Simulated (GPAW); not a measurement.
**STM contrast on IrCl3 monolayer**

Wanted: filled- and empty-state images of IrCl3 monolayer, with its work function.

Main program and level: GPAW 26.7.0; GPAW, PAW setups; layer in a repeated cell with vacuum, relaxation of atoms and in-plane cell, in the first sound run; inputs show where later runs differ.

**1. Set-up**

The cell holds 8 atoms: 6 Cl and 2 Ir. Cell: a = 6.028 Å, b = 6.028 Å, c = 16.749 Å, α = 90.0°, β = 90.0°, γ = 120.0°. Vacuum lies along c.

**2. Relaxing the atoms**

Forces are removed first; all later runs use this geometry.

run.py

```python
import json
import numpy as np
from ase import Atoms
from ase.filters import FrechetCellFilter
from ase.optimize import BFGS
from gpaw import GPAW, PW

slab = Atoms(
    ['Cl', 'Cl', 'Cl', 'Ir', 'Ir', 'Cl', 'Cl', 'Cl'],
    positions=[
        [3.85808, 0.00000, 7.00000],
        [-1.92904, 3.34120, 7.00000],
        [1.08508, 1.87942, 7.00000],
        [-0.00000, 3.48041, 8.37444],
        [3.01413, 1.74021, 8.37444],
        [2.17017, 0.00000, 9.74888],
        [-1.08508, 1.87942, 9.74888],
        [1.92904, 3.34120, 9.74888]],
    cell=[[6.02825, 0.0, 0.0], [-3.01412, 5.22062, 0.0], [0.0, 0.0, 16.7489]],
    pbc=[True, True, True])

slab.calc = GPAW(mode=PW(600), xc='PBE', kpts={'size': (6, 6, 1), 'gamma': True},
                 occupations={'name': 'fermi-dirac', 'width': 0.05}, nbands='160%',
                 convergence={'density': 1e-05}, maxiter=200,
                 symmetry={'tolerance': 1e-3}, txt='slab.txt')
result = {}
# The in-plane cell is free; stress needs a cell that repeats along all three vectors
path = []
opt = BFGS(FrechetCellFilter(slab, mask=[1, 1, 0, 0, 0, 1]), maxstep=0.2)
opt.attach(lambda: path.append((slab.get_potential_energy(), slab.positions.tolist(), slab.get_forces().tolist())))
result['relaxed'] = bool(opt.run(fmax=0.02, steps=45))
result['path'] = path
result['cell'] = slab.cell.tolist()
print('in-plane lattice', slab.cell.cellpar().round(4)[[0, 1, 5]])
energy = slab.get_potential_energy()
fermi = slab.calc.get_fermi_level()
v = slab.calc.get_electrostatic_potential().mean((0, 1)) - fermi
n = slab.calc.get_pseudo_density().mean((0, 1))
L = slab.cell[2, 2]
z = np.arange(len(v)) * L / len(v)
low, high = slab.positions[:, 2].min(), slab.positions[:, 2].max()
below, above = np.interp([low - 4.8, high + 4.8], z, v)
slopes = [np.interp(x, z, np.gradient(v, z)) for x in (low - 4.8, high + 4.8)]
eps = np.array([[slab.calc.get_eigenvalues(k, s) for k in range(len(slab.calc.get_ibz_k_points()))]
                for s in range(slab.calc.get_number_of_spins())]) - fermi
top, bottom = eps[eps < 0].max(), eps[eps > 0].min()
dipole = slab.get_dipole_moment()[2]
print(f'energy {energy:.4f} eV, Fermi level {fermi:.4f} eV, dipole {dipole:.5f} e A')
print(f'potential 4.8 A off the faces, from the Fermi level: lower {below:.4f} eV, upper {above:.4f} eV')
print(f'slope of the potential there: lower {slopes[0]:.5f}, upper {slopes[1]:.5f} eV/A')
print(f'nearest levels on the mesh: {top:.4f} and {bottom:.4f} eV')
print('magnetic moment', round(slab.get_magnetic_moment(), 3))
result.update(energy=energy, fermi=fermi, dipole=dipole, below=below, above=above, slopes=slopes, edges=[top, bottom],
              z=z.tolist(), v=v.tolist(), n=n.tolist(), positions=slab.positions.tolist(),
              forces=slab.get_forces(apply_constraint=False).tolist(), moments=slab.get_magnetic_moments().tolist())
json.dump(result, open('result.json', 'w'))
```

On the command line:

```console
OMP_NUM_THREADS=1 OPENBLAS_NUM_THREADS=1 python run.py
```

The program printed:

```text
Step          Energy          fmax
BFGS:    0      -33.545498        0.345325
BFGS:    1      -33.555746        0.315106
BFGS:    2      -33.617229        0.320321
BFGS:    3      -33.624007        0.292465
BFGS:    4      -33.647419        0.086325
BFGS:    5      -33.647864        0.082721
BFGS:    6      -33.653236        0.040597
BFGS:    7      -33.655651        0.024529
BFGS:    8      -33.656375        0.006258
in-plane lattice [  6.1254   6.1254 119.9999]
energy -33.6564 eV, Fermi level -1.9076 eV, dipole -0.00051 e A
potential 4.8 A off the faces, from the Fermi level: lower 5.1722 eV, upper 5.1731 eV
slope of the potential there: lower -0.00024, upper -0.00015 eV/A
nearest levels on the mesh: -0.9798 and 1.0056 eV
magnetic moment 0.0
```

It took 23 min on 1 thread of Arm Neoverse V1, shared host; peak memory 0.79 GiB.

This run has no spin polarisation, although Ir can carry a moment.

Numbers from this step:

```yaml
dipole_along_the_normal: -5.08e-4 e·Å
levels_nearest_the_fermi_level_on_the_mesh: -0.9798, 1.006 eV from the Fermi level
```

Table of electrostatic potential energy of an electron (without an applied field's), less the Fermi level, planar mean by z:

z (Å), electrostatic potential energy of an electron (without an applied field's), less the Fermi level, planar mean (eV) and a bar from the least value:
```
      0.0        5.2 ##############################
      0.5        5.2 ##############################
      1.0        5.2 ##############################
      1.5        5.2 ##############################
      2.0        5.2 ##############################
      2.5        5.2 ##############################
      3.0        5.2 ##############################
      3.5        5.2 ##############################
      4.0        5.2 ##############################
      4.5        5.2 ##############################
      5.0        5.1 ##############################
      5.5        5.0 ##############################
      6.0        4.1 ############################
      6.5       -0.7 #####################
      7.0      -14.0 
      7.5       -7.0 ###########
      8.0       -7.0 ###########
      8.5       -9.7 #######
      9.0       -5.1 ##############
      9.5      -12.9 ##
     10.0       -7.0 ###########
     10.5        2.6 ##########################
     11.0        4.7 #############################
     11.5        5.1 ##############################
     12.0        5.2 ##############################
     12.5        5.2 ##############################
     13.0        5.2 ##############################
     13.5        5.2 ##############################
     14.0        5.2 ##############################
     14.5        5.2 ##############################
     15.0        5.2 ##############################
     15.5        5.2 ##############################
     16.0        5.2 ##############################
     16.5        5.2 ##############################
```

Pseudo valence density, planar mean against z:

| z (Å) | pseudo valence density, planar mean (e/Å³) |
| --- | --- |
| 4 | 9.1e-5 |
| 5 | 0.00240 |
| 6 | 0.0725 |
| 7 | 0.426 |
| 8 | 0.624 |
| 9 | 0.497 |
| 10 | 0.414 |
| 11 | 0.0298 |
| 12 | 0.00104 |
| 13 | 4.2e-5 |

The relaxation lowered the energy of the cell by 0.111 eV (energies extrapolated to zero smearing; the optimiser's log prints free energies). The largest force left on a free atom is 0.0063 eV/Å.

**3. Plane waves, PBE**

With the geometry fixed, the planar mean of the potential gives the vacuum level on each side.

This step: GPAW, PAW setups; slab in vacuum (GPAW 26.7.0).

The cell differs from the one that the last finished run ended in (c 16.749 → 16.591 Å).

run.py

```python
import json
import numpy as np
from ase import Atoms
from ase.dft.stm import STM
from gpaw import GPAW, PW

slab = Atoms(
    ['Cl', 'Cl', 'Cl', 'Ir', 'Ir', 'Cl', 'Cl', 'Cl'],
    positions=[
        [3.95632, -0.00000, 7.00000],
        [-1.97816, 3.42628, 7.00000],
        [1.08452, 1.87845, 7.00000],
        [-0.00000, 3.53648, 8.29532],
        [3.06269, 1.76825, 8.29532],
        [2.16906, -0.00000, 9.59064],
        [-1.08452, 1.87845, 9.59064],
        [1.97816, 3.42628, 9.59064]],
    cell=[[6.12537, -0.0, 0.0], [-3.06268, 5.30473, 0.0], [0.0, 0.0, 16.5906]],
    pbc=[True, True, False])

slab.calc = GPAW(mode=PW(400), xc='PBE', kpts={'size': (6, 6, 1), 'gamma': True},
                 occupations={'name': 'fermi-dirac', 'width': 0.05}, nbands='160%',
                 convergence={'density': 1e-05}, maxiter=200,
                 poissonsolver={'dipolelayer': 'xy'},
                 symmetry={'tolerance': 1e-3}, txt='slab.txt')
result = {}
energy = slab.get_potential_energy()
fermi = slab.calc.get_fermi_level()
v = slab.calc.get_electrostatic_potential().mean((0, 1)) - fermi
n = slab.calc.get_pseudo_density().mean((0, 1))
L = slab.cell[2, 2]
z = np.arange(len(v)) * L / len(v)
low, high = slab.positions[:, 2].min(), slab.positions[:, 2].max()
below, above = np.interp([low - 4.8, high + 4.8], z, v)
slopes = [np.interp(x, z, np.gradient(v, z)) for x in (low - 4.8, high + 4.8)]
eps = np.array([[slab.calc.get_eigenvalues(k, s) for k in range(len(slab.calc.get_ibz_k_points()))]
                for s in range(slab.calc.get_number_of_spins())]) - fermi
top, bottom = eps[eps < 0].max(), eps[eps > 0].min()
dipole = slab.get_dipole_moment()[2]
print(f'energy {energy:.4f} eV, Fermi level {fermi:.4f} eV, dipole {dipole:.5f} e A')
print(f'potential 4.8 A off the faces, from the Fermi level: lower {below:.4f} eV, upper {above:.4f} eV')
print(f'slope of the potential there: lower {slopes[0]:.5f}, upper {slopes[1]:.5f} eV/A')
print(f'nearest levels on the mesh: {top:.4f} and {bottom:.4f} eV')
print('magnetic moment', round(slab.get_magnetic_moment(), 3))
result.update(energy=energy, fermi=fermi, dipole=dipole, below=below, above=above, slopes=slopes, edges=[top, bottom],
              z=z.tolist(), v=v.tolist(), n=n.tolist(), positions=slab.positions.tolist(),
              forces=slab.get_forces(apply_constraint=False).tolist(), moments=slab.get_magnetic_moments().tolist())

# Images need the states of the whole zone, up to time reversal
slab.calc = slab.calc.fixed_density(symmetry={'point_group': False}, txt='states.txt', nbands='250%',
                                    convergence={'bands': 'CBM+1.8'})
stm = STM(slab)
result['stm'] = []
for bias in [-2.0, -1.0, 1.5]:
    height = high + 3.0
    current = stm.get_averaged_current(bias, height)
    x, y, h = stm.scan(bias, current)
    i, f = divmod(height / L * stm.ldos.shape[2], 1)
    I = abs((1 - f) * stm.ldos[:, :, int(i)] + f * stm.ldos[:, :, int(i) + 1])
    print(f'bias {bias} V: mean current at 3.0 A {current:.4e}, corrugation {np.ptp(h):.4f} A')
    result['stm'].append(dict(bias=bias, current=current, h=(h - high).tolist(), I=I.tolist()))
json.dump(result, open('result.json', 'w'))
```

The program printed:

```text
energy -33.3938 eV, Fermi level -1.8789 eV, dipole 0.00127 e A
potential 4.8 A off the faces, from the Fermi level: lower 5.1789 eV, upper 5.1723 eV
slope of the potential there: lower -0.00006, upper 0.00007 eV/A
nearest levels on the mesh: -0.9785 and 1.0077 eV
magnetic moment 0.0
bias -2.0 V: mean current at 3.0 A 2.1220e-05, corrugation 0.5630 A
bias -1.0 V: mean current at 3.0 A 3.9920e-07, corrugation 0.4796 A
bias 1.5 V: mean current at 3.0 A 4.9058e-05, corrugation 0.3321 A
```

The job ended after 7.7 min (1 thread; peak memory 0.79 GiB).

This step gave:

| Quantity | Value |
| --- | --- |
| dipole along the normal | 0.001265 e·Å |
| levels nearest the Fermi level on the mesh | -0.9785, 1.008 eV from the Fermi level |
| upper work function | 5.172 eV |
| lower work function | 5.179 eV |
| corrugation -2 | 0.5630 Å |
| corrugation -1 | 0.4796 Å |
| corrugation 1.5 | 0.3321 Å |
| upper ionisation energy | 6.151 eV |

The electrostatic potential energy of an electron (without an applied field's), less the Fermi level, planar mean by z:

| z (Å) | electrostatic potential energy of an electron (without an applied field's), less the Fermi level, planar mean (eV) |
| --- | --- |
| 0 | 5.18 |
| 1 | 5.18 |
| 2 | 5.18 |
| 3 | 5.18 |
| 4 | 5.18 |
| 5 | 5.13 |
| 6 | 3.74 |
| 7 | -14.6 |
| 8 | -7.98 |
| 9 | -5.20 |
| 10 | -4.70 |
| 11 | 4.81 |
| 12 | 5.16 |
| 13 | 5.17 |
| 14 | 5.17 |
| 15 | 5.17 |
| 16 | 5.17 |

The pseudo valence density, planar mean by z:

| z (Å) | pseudo valence density, planar mean (e/Å³) |
| --- | --- |
| 0.00 | 2.8e-6 |
| 0.62 | -2.5e-6 |
| 1.04 | -2.2e-6 |
| 1.66 | 1.7e-6 |
| 2.28 | 0 |
| 2.90 | 3.3e-6 |
| 3.32 | 1.2e-5 |
| 3.94 | 9.9e-5 |
| 4.56 | 7.1e-4 |
| 5.18 | 0.00563 |
| 5.60 | 0.0233 |
| 6.22 | 0.181 |
| 6.84 | 0.428 |
| 7.26 | 0.511 |
| 7.88 | 0.577 |
| 8.50 | 0.818 |
| 9.12 | 0.513 |
| 9.54 | 0.438 |
| 10.16 | 0.305 |
| 10.78 | 0.0474 |
| 11.20 | 0.0114 |
| 11.82 | 0.00140 |
| 12.44 | 1.8e-4 |
| 13.07 | 2.7e-5 |
| 13.48 | 8.0e-6 |
| 14.10 | 1.4e-6 |
| 14.72 | -1.1e-6 |
| 15.35 | 2.2e-6 |
| 15.76 | 2.5e-6 |
| 16.38 | -2.6e-6 |

Tip height over the top atom over a1 and a2. Sample bias -2 V, constant current at the mean current 3.0 Å over the top atom.

Ten even steps from '0' (2.64 Å) to '9' (3.20 Å), each cell a mean:
```
001235678899999877654332221100
112345678899998776544333322111
122345677888877665554444333211
223345667777666555555555543322
233455666666555556667766554332
334455555544445667788877654333
445555554433456778899887654433
566666554334567889999887655445
677776654445678999999876655556
888877655556778999998776555677
999887665556788999987765556788
999987665566778888776555567899
999877655556777777665445678899
999876554556666666544345678999
987765444445556555433345678899
876554333344555554444456677888
665433223345556665555556667777
543222233455667776665555566665
322112234566778877766555554444
111112345678899988766544433322
000123456789999988765433322211
000134567899999987665333221100
```
Columns: a1 from 0 to 0.967; rows upwards: a2 from 0 to 0.967.

Local density of states summed over the bias window over a1 and a2. Sample bias -2 V, constant height 3.0 Å over the top atom.

Ten even steps from '0' (0.97 × 1e-5 arbitrary) to '9' (3.84 × 1e-5 arbitrary), each cell a mean:
```
000012356789998764322111000000
000112456788877643322111100000
000123456677665433222222111000
001123344555443333333333221100
111223333433322333444444322111
112223333222223345566654332111
222333322222233567787765432212
333443322212235678998765332222
455554332222356899998754332234
677665432223467899987643333345
888765433234567888876433334567
999865433334566777654322345688
998764332234455655432222346789
987654322233444443222223456899
876432222222333332221223456788
654321111122233322222223456676
432211111122333333322233445554
221100011223444544433333333333
100000012234566665443322222221
000000123456788876543222111110
000001234578999876543221110000
000001245689999876432211000000
```
Columns: a1 from 0 to 0.967; rows upwards: a2 from 0 to 0.967.

Tip height over the top atom over a1 and a2. Sample bias -1 V, constant current at the mean current 3.0 Å over the top atom.

Values in Å, 12 rows by 16 columns, each cell a mean:
```
3.03 3.05 3.08 3.09 3.07 3.04 3.03 3.03 3.02 3.01 3.02 3.04 3.05 3.05 3.03 3.03
3.05 3.05 3.06 3.04 3.01 2.97 2.95 2.94 2.95 2.98 3.02 3.05 3.08 3.07 3.05 3.04
3.05 3.04 3.01 2.96 2.88 2.81 2.79 2.81 2.89 2.98 3.04 3.08 3.09 3.09 3.06 3.05
3.03 3.01 2.96 2.87 2.74 2.65 2.68 2.80 2.93 3.01 3.05 3.07 3.08 3.06 3.04 3.04
3.02 3.01 2.94 2.83 2.72 2.70 2.80 2.92 3.01 3.04 3.05 3.03 3.01 2.99 3.00 3.02
3.03 3.02 2.95 2.87 2.81 2.85 2.94 3.01 3.03 3.03 2.99 2.94 2.90 2.93 2.98 3.02
3.05 3.02 2.99 2.96 2.95 2.98 3.02 3.03 3.01 2.95 2.85 2.77 2.79 2.89 2.99 3.03
3.06 3.06 3.03 3.02 3.02 3.02 3.02 2.99 2.92 2.80 2.68 2.66 2.77 2.90 2.99 3.04
3.08 3.09 3.06 3.04 3.04 3.03 3.00 2.95 2.83 2.73 2.69 2.74 2.85 2.96 3.03 3.07
3.08 3.07 3.05 3.05 3.04 3.04 3.00 2.95 2.89 2.86 2.85 2.89 2.96 3.02 3.07 3.09
3.04 3.04 3.04 3.06 3.08 3.06 3.03 3.00 2.99 2.99 2.98 2.99 3.02 3.04 3.06 3.06
3.03 3.03 3.06 3.08 3.09 3.07 3.05 3.04 3.03 3.03 3.02 3.03 3.04 3.05 3.04 3.03
```
Columns: a1 from 0 to 0.967; rows upwards: a2 from 0 to 0.967.

Local density of states summed over the bias window over a1 and a2. Sample bias -1 V, constant height 3.0 Å over the top atom.

Values in units of 1e-7 arbitrary, 12 rows by 16 columns, each cell a mean:
```
4.4 4.6 5.0 5.2 5.0 4.6 4.5 4.4 4.3 4.2 4.3 4.5 4.6 4.7 4.4 4.3
4.5 4.7 4.7 4.6 4.1 3.7 3.5 3.4 3.5 3.7 4.2 4.7 4.9 5.0 4.8 4.5
4.6 4.5 4.1 3.6 3.0 2.5 2.2 2.4 3.0 3.8 4.5 5.1 5.3 5.1 4.8 4.6
4.3 4.1 3.6 2.8 2.1 1.8 1.9 2.4 3.3 4.1 4.8 5.0 5.0 4.8 4.5 4.5
4.3 4.1 3.4 2.5 2.0 1.9 2.3 3.2 4.1 4.6 4.7 4.5 4.1 3.9 4.0 4.2
4.5 4.2 3.5 2.8 2.5 2.7 3.4 4.2 4.5 4.5 3.9 3.4 3.2 3.3 3.8 4.3
4.7 4.3 3.9 3.6 3.5 3.7 4.2 4.4 4.2 3.5 2.7 2.3 2.3 2.9 3.8 4.5
4.8 4.8 4.5 4.2 4.2 4.2 4.2 3.9 3.2 2.4 1.8 1.8 2.2 3.1 3.9 4.6
5.2 5.1 4.7 4.6 4.5 4.4 4.0 3.5 2.6 2.1 1.9 2.1 2.7 3.6 4.4 5.0
5.2 4.9 4.7 4.7 4.6 4.5 4.0 3.5 3.0 2.7 2.7 3.0 3.6 4.2 4.9 5.2
4.5 4.4 4.5 4.8 5.0 4.8 4.5 4.1 3.9 3.9 3.8 3.9 4.3 4.6 4.8 4.8
4.3 4.3 4.8 5.2 5.3 5.0 4.8 4.6 4.5 4.4 4.2 4.3 4.5 4.6 4.5 4.4
```
Columns: a1 from 0 to 0.967; rows upwards: a2 from 0 to 0.967.

Tip height over the top atom over a1 and a2. Sample bias 1.5 V, constant current at the mean current 3.0 Å over the top atom.

Values in Å, 12 rows by 16 columns, each cell a mean:
```
2.92 2.99 3.05 3.11 3.13 3.09 3.01 2.91 2.83 2.86 2.93 2.99 3.01 2.99 2.96 2.92
2.97 3.02 3.06 3.10 3.09 3.03 2.96 2.89 2.90 2.97 3.03 3.06 3.06 3.04 3.01 2.97
2.98 3.00 3.02 3.03 3.01 2.96 2.92 2.92 2.99 3.05 3.10 3.13 3.12 3.09 3.04 3.00
2.93 2.92 2.94 2.94 2.93 2.90 2.91 2.96 3.02 3.07 3.11 3.13 3.13 3.09 3.03 2.97
2.83 2.84 2.88 2.91 2.92 2.91 2.91 2.94 2.98 3.03 3.07 3.10 3.09 3.03 2.96 2.88
2.84 2.90 2.96 2.98 2.97 2.92 2.87 2.86 2.90 2.97 3.01 3.03 3.01 2.95 2.87 2.83
2.99 3.04 3.06 3.04 2.99 2.91 2.83 2.81 2.85 2.91 2.95 2.95 2.93 2.90 2.90 2.93
3.10 3.12 3.10 3.04 2.98 2.90 2.86 2.86 2.89 2.91 2.90 2.90 2.93 2.97 3.01 3.06
3.13 3.11 3.06 3.01 2.97 2.96 2.97 2.98 2.97 2.93 2.91 2.93 2.99 3.05 3.10 3.13
3.08 3.04 3.00 2.99 3.01 3.04 3.06 3.04 2.99 2.93 2.90 2.95 3.02 3.07 3.11 3.11
2.98 2.95 2.97 3.03 3.08 3.12 3.10 3.04 2.94 2.87 2.87 2.94 3.00 3.03 3.04 3.01
2.90 2.94 3.01 3.08 3.13 3.13 3.07 2.98 2.86 2.82 2.86 2.93 2.98 2.99 2.97 2.92
```
Columns: a1 from 0 to 0.967; rows upwards: a2 from 0 to 0.967.

Local density of states summed over the bias window over a1 and a2. Sample bias 1.5 V, constant height 3.0 Å over the top atom.

Values in units of 1e-5 arbitrary, 12 rows by 16 columns, each cell a mean:
```
4.2 4.8 5.7 6.6 6.8 6.3 5.1 4.0 3.5 3.7 4.2 4.8 5.0 4.9 4.5 4.2
4.6 5.1 5.9 6.4 6.2 5.4 4.5 3.9 4.0 4.6 5.3 5.8 5.9 5.5 5.0 4.6
4.7 4.9 5.2 5.3 5.0 4.5 4.1 4.1 4.8 5.7 6.5 6.8 6.7 6.2 5.5 4.9
4.2 4.1 4.3 4.3 4.2 4.0 4.0 4.5 5.2 6.0 6.6 6.9 6.8 6.2 5.3 4.6
3.5 3.6 3.9 4.1 4.1 4.0 4.1 4.3 4.7 5.4 6.0 6.3 6.2 5.4 4.5 3.8
3.6 4.0 4.5 4.7 4.5 4.1 3.8 3.7 4.0 4.6 5.1 5.3 5.1 4.4 3.8 3.5
4.9 5.4 5.8 5.5 4.8 4.0 3.5 3.4 3.6 4.1 4.4 4.4 4.1 4.0 4.0 4.3
6.4 6.6 6.4 5.6 4.7 4.0 3.7 3.7 3.9 4.0 4.0 4.0 4.2 4.6 5.1 5.8
6.9 6.5 5.8 5.0 4.6 4.5 4.6 4.7 4.5 4.2 4.0 4.2 4.8 5.7 6.4 6.9
6.0 5.4 4.9 4.8 5.1 5.5 5.8 5.5 4.8 4.2 4.0 4.4 5.2 6.0 6.5 6.4
4.7 4.4 4.6 5.3 6.1 6.6 6.4 5.4 4.3 3.8 3.8 4.3 5.0 5.4 5.4 5.1
4.0 4.3 5.0 6.0 6.8 6.8 6.0 4.7 3.7 3.4 3.7 4.3 4.7 4.8 4.5 4.2
```
Columns: a1 from 0 to 0.967; rows upwards: a2 from 0 to 0.967.

The layer is gapped, so the Fermi level lies somewhere inside the gap, set by smearing and numerics, and these work functions are no property of the material; the band edges below the vacuum level are. The potential is flat to 6.6e-5 eV/Å where it is read, so the vacuum is wide enough.

**4. Results**

```yaml
work_function_upper_and_lower_face_fermi_level_placed_in_the_gap_by_the_smearing: 5.172 and 5.179 eV
ionisation_energy_from_the_upper_face_highest_filled_level_on_the_mesh: 6.15 eV
electron_affinity_from_the_upper_face_lowest_empty_kohn_sham_level_on_the_mesh: 4.16 eV
dipole_along_the_normal: 0.00127 e Å
corrugation_at_minus_2_v: 0.563 Å
corrugation_at_minus_1_v: 0.480 Å
corrugation_at_1p5_v: 0.332 Å
```

In words: The corrugation at constant current is largest at -2 V, where the tip height varies by 0.56 Å over the cell. Negative sample bias images filled states, positive bias empty ones. The levels nearest the Fermi level on the mesh lie 1.99 eV apart, so the slab is gapped there: the smearing puts the Fermi level inside the gap, and from either face the ionisation energy is the work function plus 0.98 eV. Both are Kohn-Sham levels on the mesh, and semilocal gaps are too small, so the affinity tends to come out too large and the ionisation energy too small. The images are of Tersoff-Hamann type: an s-wave tip, no tip-sample forces, heights closer than in a microscope. With elements this heavy, spin-orbit coupling can move band edges by tenths of an eV. Biases count from a Fermi level whose place in the gap is arbitrary, so only their reach past the band edges has a meaning. The small printed dipole stands for a step of -7.0 meV from the lower to the upper face, and the probes find -6.6 meV; values this small are near the numerical noise of both. The layer's cell and atoms come from the relaxation; spin-orbit coupling and temperature are left out.

[Logs are printed without paths, hosts, clocks, repeated set-up lines and the standing remarks that a program may print on its own settings, such as how far it seeks lower states.]

[Hosts, paths, dates, database ids (printed as entryN), source tags and the programs' standing remarks are cut or masked in the printed files.]
